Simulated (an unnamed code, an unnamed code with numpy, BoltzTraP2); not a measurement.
# TlAgBr2 (invented, CuAu-ordered zincblende type): band edges, effective masses and transport, part 3 of 3

How do electrons and holes move in TlAgBr2 (invented, CuAu-ordered zincblende type)? Find the band edges, their curvature and the transport coefficients against doping.

unnamed code; DFT PBE, scalar-relativistic, plane waves, PAW.

So far, gap on the ground-state mesh (eV): step 2 (a first look on a coarse mesh) 1.56; step 3 (rough relaxation) 2.22; step 4 (relaxing the structure) 2.22; step 6 (band mesh and path) 2.22; step 7 (effective masses) 2.22.

### 8. Transport from the interpolated bands

The bands are interpolated by star functions and summed on a fine mesh. With rigid bands and one relaxation time τ, the Seebeck coefficient is free of τ and the conductivities scale with it.

This step: DFT PBE, scalar-relativistic, plane waves, PAW (unnamed code with numpy post-processing).

This step gave:

- hole density-of-states mass at 300 K: 2.47 m_e, all valleys
- electron density-of-states mass at 300 K: 0.461 m_e, all valleys; rough where light
- gap used: 2.217 eV

Rigid bands, constant relaxation time; rows that the mesh does not resolve are left out; y agrees with x. Transport, by row, the first 40 of 48 rows:

```csv
T (K),"doping (cm^-3, + holes)",mu - E_VBM (eV),S x (uV/K),S z (uV/K),sigma/tau x (1/(Ω m s)),sigma/tau z (1/(Ω m s)),kappa_e/tau x (W/(m K s)),kappa_e/tau z (W/(m K s)),S² sigma/tau x (W/(m K² s)),S² sigma/tau z (W/(m K² s)),"R_H, B along z (cm³/C)",Lorenz number (1e-8 V²/K²),conductivity mass (m_e),minority/majority carriers,mean S with tau ~ 1/DOS (uV/K)
300,-1.00e21,2.668,-34.8,-36.6,3.81e19,3.38e19,2.69e14,2.42e14,4.60e10,4.52e10,-0.00476,2.36,0.769,1.50e-46,-1.2
300,-3.00e20,2.508,-50.2,-47.9,1.41e19,1.28e19,1.10e14,9.92e13,3.57e10,2.93e10,-0.0197,2.59,0.618,2.40e-43,14.3
300,-1.00e20,2.373,-67.5,-65.1,5.32e18,5.04e18,3.69e13,3.45e13,2.42e10,2.14e10,-0.0615,2.3,0.539,1.30e-40,-36.3
300,-3.00e19,2.283,-128.2,-126.3,1.70e18,1.65e18,1.06e13,1.02e13,2.79e10,2.62e10,-0.207,2.08,0.503,1.40e-38,-86.7
300,-1.00e19,2.235,-205,-203.5,5.81e17,5.66e17,3.41e12,3.27e12,2.44e10,2.35e10,-0.624,1.94,0.489,2.80e-37,-156.9
300,-3.00e18,2.196,-301.5,-300.3,1.76e17,1.72e17,1.00e12,9.60e11,1.60e10,1.55e10,-2.08,1.88,0.484,4.20e-36,-250
300,-1.00e18,2.165,-394,-392.8,5.89e16,5.75e16,3.31e11,3.18e11,9.14e9,8.87e9,-6.25,1.86,0.482,4.10e-35,-341.4
300,-1.00e17,2.105,-591.4,-590.2,5.90e15,5.76e15,3.30e10,3.17e10,2.06e9,2.01e9,-62.6,1.85,0.482,4.30e-33,-538.3
300,1.00e17,0.1779,801.1,763.9,1.02e15,4.04e15,5.52e9,1.76e10,6.54e8,2.36e9,57.7,1.57,1.39,4.30e-33,751.9
300,1.00e18,0.1183,602.7,565.5,1.02e16,4.04e16,5.52e10,1.76e11,3.71e9,1.29e10,5.76,1.57,1.39,4.30e-35,553.5
300,3.00e18,0.0897,508,470.9,3.07e16,1.21e17,1.66e11,5.30e11,7.91e9,2.69e10,1.92,1.58,1.39,4.70e-36,458.9
300,1.00e19,0.0577,404.2,367.4,1.03e17,4.02e17,5.60e11,1.78e12,1.68e10,5.43e10,0.575,1.59,1.39,4.10e-37,355.4
300,3.00e19,0.0269,309.7,273.7,3.13e17,1.19e18,1.73e12,5.40e12,3.00e10,8.95e10,0.191,1.62,1.39,4.20e-38,261.4
300,1.00e20,-0.0131,207.2,173.7,1.09e18,3.84e18,6.27e12,1.87e13,4.69e10,1.16e11,0.0567,1.73,1.4,2.70e-39,160.8
300,3.00e20,-0.0673,121.7,92.8,3.56e18,1.04e19,2.23e13,5.86e13,5.27e10,8.97e10,0.0187,1.96,1.45,1.10e-40,79.1
300,1.00e21,-0.1791,58.2,32.3,1.28e19,2.53e19,8.90e13,1.63e14,4.32e10,2.64e10,0.00559,2.24,1.66,4.30e-43,17.4
600,-1.00e21,2.653,-65.3,-66.9,3.60e19,3.22e19,4.76e14,4.27e14,1.54e11,1.44e11,-0.00445,2.21,0.812,1.20e-23,1.4
600,-3.00e20,2.483,-98.6,-95.8,1.36e19,1.23e19,2.05e14,1.88e14,1.32e11,1.13e11,-0.0193,2.52,0.643,1.10e-21,-7.9
600,-1.00e20,2.352,-136.1,-131.9,5.08e18,4.75e18,7.30e13,6.72e13,9.42e10,8.26e10,-0.061,2.38,0.567,4.10e-20,-68.9
600,-3.00e19,2.249,-213.1,-209.2,1.61e18,1.53e18,2.10e13,1.94e13,7.31e10,6.70e10,-0.206,2.15,0.534,9.90e-19,-150.2
600,-1.00e19,2.179,-299.2,-295.5,5.46e17,5.22e17,6.84e12,6.34e12,4.89e10,4.56e10,-0.62,2.07,0.524,1.20e-17,-235.8
600,-3.00e18,2.112,-399.8,-396.2,1.65e17,1.58e17,2.03e12,1.89e12,2.64e10,2.48e10,-2.07,2.03,0.52,1.40e-16,-336
600,-1.00e18,2.054,-493.6,-490,5.51e16,5.28e16,6.76e11,6.27e11,1.34e10,1.27e10,-6.21,2.03,0.519,1.30e-15,-429.6
600,-1.00e17,1.934,-691.6,-688,5.51e15,5.29e15,6.75e10,6.27e10,2.64e9,2.50e9,-62.1,2.02,0.518,1.30e-13,-627.5
600,1.00e17,0.4006,877.8,832.5,1.15e15,3.31e15,1.27e10,2.50e10,8.88e8,2.29e9,56.6,1.5,1.51,1.30e-13,814.9
600,1.00e18,0.2815,679.4,634.1,1.15e16,3.31e16,1.27e11,2.50e11,5.32e9,1.33e10,5.66,1.5,1.51,1.30e-15,616.4
600,3.00e18,0.2245,584.8,539.5,3.46e16,9.91e16,3.81e11,7.51e11,1.18e10,2.88e10,1.89,1.5,1.51,1.50e-16,521.8
600,1.00e19,0.1616,481.1,435.9,1.15e17,3.30e17,1.27e12,2.50e12,2.67e10,6.26e10,0.565,1.5,1.51,1.30e-17,418.1
600,3.00e19,0.1029,386.7,341.6,3.48e17,9.80e17,3.86e12,7.52e12,5.20e10,1.14e11,0.188,1.51,1.51,1.40e-18,323.7
600,1.00e20,0.0341,284.2,239.4,1.17e18,3.18e18,1.32e13,2.51e13,9.48e10,1.82e11,0.0563,1.55,1.53,1.10e-19,221.1
600,3.00e20,-0.0413,194.2,149.6,3.60e18,8.77e18,4.21e13,7.41e13,1.36e11,1.96e11,0.0187,1.65,1.59,8.50e-21,130.1
600,1.00e21,-0.1606,111.1,62.7,1.20e19,2.18e19,1.50e14,2.07e14,1.49e11,8.55e10,0.00557,1.85,1.84,2.50e-22,39.7
900,-1.00e21,2.626,-91.7,-90.9,3.30e19,2.96e19,6.00e14,5.22e14,2.78e11,2.45e11,-0.00429,2,0.883,8.40e-16,0.4
900,-3.00e20,2.446,-141.6,-138.9,1.25e19,1.14e19,2.59e14,2.35e14,2.52e11,2.19e11,-0.0188,2.3,0.696,2.90e-14,-36.2
900,-1.00e20,2.31,-198.3,-193.9,4.67e18,4.31e18,9.84e13,9.01e13,1.83e11,1.62e11,-0.0601,2.34,0.62,5.00e-13,-105.2
900,-3.00e19,2.19,-283.5,-278.8,1.47e18,1.38e18,3.02e13,2.77e13,1.18e11,1.07e11,-0.204,2.27,0.588,7.70e-12,-196.3
900,-1.00e19,2.096,-372.3,-367.5,4.98e17,4.67e17,1.01e13,9.27e12,6.90e10,6.31e10,-0.614,2.24,0.578,7.70e-11,-286.6
900,-3.00e18,2,-473.9,-469.1,1.50e17,1.41e17,3.03e12,2.78e12,3.37e10,3.11e10,-2.05,2.23,0.574,8.90e-10,-388.7
900,-1.00e18,1.914,-568,-563.2,5.02e16,4.71e16,1.01e12,9.27e11,1.62e10,1.50e10,-6.15,2.22,0.573,8.10e-9,-482.9
900,-1.00e17,1.735,-766.1,-761.3,5.02e15,4.72e15,1.01e11,9.27e10,2.95e9,2.73e9,-61.5,2.22,0.573,8.20e-7,-681.1
```

Mean of the diagonal. The Seebeck coefficient by p-type doping:

```csv
p-type doping (cm^-3),300 K (μV/K),600 K (μV/K),900 K (μV/K)
1.0e17,789,863,911
1.0e18,590,664,713
3.0e18,496,570,618
1.0e19,392,466,514
3.0e19,298,372,420
1.0e20,196,269,317
3.0e20,112,179,226
1.0e21,49.6,94.9,134
```

The density of states has structure finer than the step of the table below, so its rows give means over 0.2 eV, whole bins alone (the curve runs from -1.5 to 3.7 eV). Peaks (eV: height): -1.40: 7.70, -0.84: 7.49, -0.42: 9.30, 3.06: 7.32.

Density of states against energy, zero at the valence-band maximum; means over each step:

```csv
energy (eV),density of states (states/eV/cell)
-1.4,6.19
-1.2,2.87
-1.0,3.96
-0.8,7.00
-0.6,6.25
-0.4,6.14
-0.2,1.42
0.0,0.349
0.2,0
0.4,0
0.6,0
0.8,0
1.0,0
1.2,0
1.4,0
1.6,0
1.8,0
2.0,0
2.2,0.0280
2.4,0.180
2.6,0.749
2.8,1.73
3.0,4.97
3.2,2.18
3.4,1.46
3.6,1.95
```

Settings: bands on 12×12×8 points, 920 star functions (5 a point), sums on 72×72×50; no shift of the gap.

The thermal density-of-states mass of electrons, 0.46 mₑ, agrees with 0.45 mₑ from the curvature and the valley count.

### 9. The same bands in BoltzTraP2

BoltzTraP2 reads the same dense bands, as an independent check.

This step: DFT PBE, scalar-relativistic, plane waves, PAW; rigid bands, constant relaxation time (BoltzTraP2 26.3.1).

On the command line:

```console
> btp2 -vv -n 2 interpolate -m 3 -e -0.11 -E 0.11 boltztrap.boltztrap
> btp2 -vv -n 2 integrate interpolation.bt2 300:801:250
```

Numbers of over 12 decimals in the logs are rounded to 6 here.

What it wrote:

```text
[... loader messages cut ...]
INFO    │ successfully loaded a VASP calculation
INFO    │ Fermi energy: 0.141116
INFO    │ Number of independent second-order linear response tensors: 2
INFO    │ Nvalence (before BANDANA) = 46.0
INFO    │ BANDANA output
INFO    │ 17 0.017996 0.034422 True
INFO    │ 18 0.021110 0.048496 True
INFO    │ 19 0.028327 0.055975 True
INFO    │ 20 0.031548 0.082637 True
INFO    │ 21 0.061515 0.083740 True
INFO    │ 22 0.073982 0.100372 True
INFO    │ 23 0.181860 0.229298 True
INFO    │ 24 0.205420 0.264016 True
INFO    │ 25 0.244966 0.297461 True
INFO    │ Nvalence (after BANDANA chops off low and high lying bands) = 12.0
INFO    │ there are 140 irreducible k points in the input
INFO    │ 420 irreducible k points have been requested
INFO    │ 16 unique rotations
INFO    │ 6720 total k points in the sphere
INFO    │ 543 irreducible k points have been generated
INFO    │ the interpolation took 0.0393 s
INFO    │ about to save the results to <dir>
INFO    │ saving the results took 0.0227 s
INFO    │ successfully loaded a BT2 calculation
INFO    │ Fermi energy: 0.141116
INFO    │ sucessfully loaded interpolation.bt2
INFO    │ rebuilding the bands took 0.116 s
INFO    │ computing the DOS took 0.0606 s
INFO    │ smoothing the DOS took 0.000521 s
INFO    │ Temperatures: [300. 550. 800.]
INFO    │ Fermi level from DFT: 0.141116
INFO    │ Refined Fermi level: 0.141047
INFO    │ Intrinsic chemical potential for each T: [0.14104655 0.14104655 0.14104655]
INFO    │ Chemical potentials: [0.0414343  0.04190864 0.04238299 0.04285733 0.04333167 0.04380602
INFO    │  ...
INFO    │ computing the FD moments took 0.116 s
INFO    │ trace output file: interpolation.trace
INFO    │ conductivity/seebeck output file: interpolation.condtens
INFO    │ Hall coefficient output file: interpolation.halltens
INFO    │ JSON output file: interpolation.btj
```

Run time: 3.1 s. Hardware: 2 threads of Arm Neoverse V2, shared host; peak memory 0.75 GiB; 3.2 s of CPU time.

Resolved: 1.6 or more steps of the interpolation mesh to the thermal or Fermi wavevector, and some 400 points in the thermal shell; interpolated between the rows of .condtens and .halltens to the stated doping; y agrees with x. Transport, by row:

```csv
T (K),"doping (cm^-3, + holes)",mu - E_VBM (eV),S x (uV/K),S z (uV/K),sigma/tau x (1/(Ω m s)),sigma/tau z (1/(Ω m s)),kappa_e/tau x (W/(m K s)),kappa_e/tau z (W/(m K s)),"R_H xyz, B along z (cm³/C)",resolved by the mesh
300,-1.00e21,2.668,-37,-35,3.89e19,3.44e19,2.58e14,2.35e14,-0.00461,no
300,-3.00e20,2.507,-46.1,-50.1,1.41e19,1.26e19,1.11e14,1.00e14,-0.0198,no
300,-1.00e20,2.372,-69.1,-64.1,5.31e18,4.85e18,3.63e13,3.67e13,-0.0618,no
300,-3.00e19,2.282,-130.1,-127.4,1.69e18,1.65e18,1.05e13,1.00e13,-0.209,no
300,-1.00e19,2.233,-201,-207.4,5.78e17,5.52e17,3.57e12,3.15e12,-0.628,no
300,-1.00e18,2.163,-391.4,-395.3,5.89e16,5.51e16,3.25e11,3.19e11,-6.25,no
300,1.00e18,0.1204,606.1,559.4,9.53e15,4.09e16,5.30e10,1.82e11,6.32,yes
300,1.00e19,0.0598,407.8,361.4,9.62e16,4.06e17,5.38e11,1.83e12,0.629,yes
300,3.00e19,0.0287,313.3,267.9,2.94e17,1.20e18,1.66e12,5.59e12,0.208,yes
300,1.00e20,-0.0117,210.6,169.3,1.05e18,3.82e18,6.01e12,1.96e13,0.0607,yes
300,3.00e20,-0.0667,121.6,93.3,3.53e18,1.04e19,2.18e13,5.80e13,0.0192,no
300,1.00e21,-0.1794,61.6,32.3,1.27e19,2.49e19,8.83e13,1.69e14,0.00558,yes
550,-1.00e21,2.656,-61.2,-62.7,3.64e19,3.26e19,4.43e14,4.00e14,-0.0045,yes
550,-3.00e20,2.487,-89.7,-87.5,1.37e19,1.24e19,1.91e14,1.75e14,-0.0194,no
550,-1.00e20,2.356,-124.6,-120.7,5.13e18,4.79e18,6.70e13,6.21e13,-0.0612,no
550,-3.00e19,2.255,-199.8,-196.4,1.62e18,1.55e18,1.91e13,1.76e13,-0.207,yes
550,-1.00e19,2.189,-284.6,-283.1,5.51e17,5.26e17,6.25e12,5.69e12,-0.623,yes
550,-1.00e18,2.073,-478.3,-477.6,5.56e16,5.29e16,6.16e11,5.61e11,-6.23,yes
550,1.00e18,0.2539,670.7,623,1.11e16,3.44e16,1.13e11,2.53e11,5.92,yes
550,1.00e19,0.1439,472.5,424.9,1.11e17,3.42e17,1.14e12,2.53e12,0.591,yes
550,3.00e19,0.0898,378,330.8,3.36e17,1.02e18,3.45e12,7.59e12,0.196,yes
550,1.00e20,0.0256,275,229.4,1.14e18,3.29e18,1.19e13,2.53e13,0.0582,yes
550,3.00e20,-0.0466,184.5,141.5,3.57e18,9.05e18,3.89e13,7.45e13,0.019,yes
550,1.00e21,-0.1649,103.9,57.8,1.22e19,2.24e19,1.43e14,2.06e14,0.00556,yes
800,-1.00e21,2.636,-83.5,-83.4,3.40e19,3.05e19,5.68e14,5.00e14,-0.00433,yes
800,-3.00e20,2.459,-127.4,-124.9,1.29e19,1.17e19,2.46e14,2.25e14,-0.019,yes
800,-1.00e20,2.325,-178.3,-174.1,4.82e18,4.47e18,9.19e13,8.46e13,-0.0604,no
800,-3.00e19,2.212,-260.7,-256.5,1.52e18,1.43e18,2.77e13,2.55e13,-0.205,yes
800,-1.00e19,2.126,-348.5,-344.8,5.15e17,4.85e17,9.21e12,8.42e12,-0.617,yes
800,-1.00e18,1.962,-543.7,-540.2,5.19e16,4.89e16,9.18e11,8.38e11,-6.18,yes
800,1.00e18,0.4051,716.4,661.8,1.13e16,2.81e16,1.62e11,2.54e11,5.77,yes
800,1.00e19,0.2457,518.2,463.6,1.13e17,2.80e17,1.62e12,2.54e12,0.577,yes
800,3.00e19,0.1684,423.8,369.3,3.40e17,8.33e17,4.90e12,7.60e12,0.192,yes
800,1.00e20,0.0799,321.1,266.8,1.14e18,2.70e18,1.65e13,2.51e13,0.0574,yes
800,3.00e20,-0.0108,230,175.7,3.44e18,7.46e18,5.09e13,7.25e13,0.019,yes
800,1.00e21,-0.1384,141.4,83.9,1.11e19,1.88e19,1.70e14,2.05e14,0.00564,yes
```

Where its mesh resolves the carriers it lies within 3 µV/K of the own sums, in the mean over directions.

### 10. Results

```
gap                                                      : 2.217 eV, direct
valence-band maximum                                     : Z
conduction-band minimum                                  : Z
electron masses (mₑ)                                     : 0.451, 0.451, 0.453
hole masses along [100], from the top branch down (mₑ)   : 
hole masses along [001], from the top branch down (mₑ)   : 0.54
Seebeck coefficient at 300 K, n-type 1e19 cm⁻³ (x, y, z) : -205, -205, -204 µV/K
Seebeck coefficient at 300 K, p-type 1e19 cm⁻³ (x, y, z) : 404, 404, 367 µV/K
```

**Reading.** TlAgBr2 (invented, CuAu-ordered zincblende type) has a direct gap of 2.22 eV at this level, from Z to Z, with conductivity masses of 0.45 mₑ (from the curvature) for electrons and 1.4 mₑ (thermal average) for holes. The conduction valley is nearly isotropic. At 1e20 cm⁻³ and 300 K the power factor over τ is larger for holes, by a factor of 3.0; equal relaxation times are assumed, which favours heavy bands. BoltzTraP2 and the finer own interpolation differ by 0 µV/K in the median over 5 shared points, 2 at most. Between 1e17 and 1e18 cm⁻³ the Seebeck coefficient of holes falls by 198 µV/K, the (k/e) ln 10 = 198 µV/K a decade of a non-degenerate gas. At 300 K and 1e18 cm⁻³ the holes give a Lorenz number of 1.57e-8 V²/K², against 1.86e-8 for one parabolic band: bands that are flat along one direction or narrow against kT pull it down (1.49e-8 in two dimensions). Semilocal functionals usually give gaps that are too small, and light masses that are too light along with them. Spin–orbit coupling is left out, which can shift and split bands of the heavier elements. The structure was built on a prototype and is not known to exist; its stability against other structures was not tested.

[Launcher and loader lines and one remark on files are left out of these logs.]

[Logs are printed without paths, hosts, clocks, repeated set-up lines and the standing remarks that a program may print on its own settings, such as how far it seeks lower states.]

[Hosts, paths, dates, database ids (printed as entryN), source tags and the programs' standing remarks are cut or masked in the printed files.]
